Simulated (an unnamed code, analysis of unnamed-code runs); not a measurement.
**Exciting V_B in BN (P6_3/mmc)**

The cell holds 47 atoms: 23 B and 24 N. Cell: a = 7.512 Å, b = 8.674 Å, c = 6.661 Å, α = 90.0°, β = 90.0°, γ = 90.0°. It derives from BN (space group P6_3/mmc). Nearest the centre at fractional (0.500, 0.583, 0.750): N24 at 1.45 Å, N30 at 1.55 Å, N46 at 1.56 Å, B19 at 2.44 Å, B34 at 2.45 Å, B12 at 2.46 Å, B43 at 2.47 Å, B27 at 2.56 Å. The cell carries charge −1.

| Quantity | Value |
| --- | --- |
| method | plane-wave PAW DFT, PBEsol; Delta-SCF with one electron moved between two levels, relaxation of all atoms (and 4 further levels or steps) |
| program | unnamed code and analysis of the unnamed code runs 0.2.0 |
| settings of one run | cutoff 420 eV, 1×1×1 k-mesh, smearing width 0.01 eV, transition between two localised levels, KS gap 1.3292 eV, participation (9.69988, 3.74915), cell from the host's, relaxed in a run of its own |
| cost | 21 runs, 43 s in all on 4 threads of AMD EPYC 9R45 (Zen 5), shared host (the runs of this entry) |
| notes | The cell carries charge −1 in a uniform background. The run is spin-polarised, with a total moment of 2.00 μB a cell (absolute 2.21). One k-point samples the zone, so gaps and level spacings can miss the band edges. The program’s warnings: band table not solved further and moment headroom below auto. What this leaves open: sampling at the zone centre alone can move energies of charged and open-shell states by tenths of an eV or more in cells of this size; the images are only 6.7 Å apart; PBEsol makes the gap too small and tends to spread out bound carriers. |
| zero-phonon energy (PBEsol) | 1.33 eV |
| vertical absorption | 1.43 eV |
| vertical emission | 1.22 eV |
| Stokes shift | 0.21 eV |
| ΔQ | 0.36 amu½ Å |
| Huang–Rhys factor on the line (ground state) | 1.3 |
| phonon energy of the effective mode | 82 meV |
| radiative lifetime | 1.5e5 ns |

V_B at charge −1 has its zero-phonon energy at 1.33 eV under PBEsol, with vertical energies of 1.43 eV up and 1.22 eV down. From the lower to the upper state's minimum the largest moves are about 0.04 Å, by 2 B atoms, 2.4 Å from the defect's centre.

[Hosts, paths, dates, database ids (printed as entryN), source tags and the programs' standing remarks are cut or masked in the printed files.]
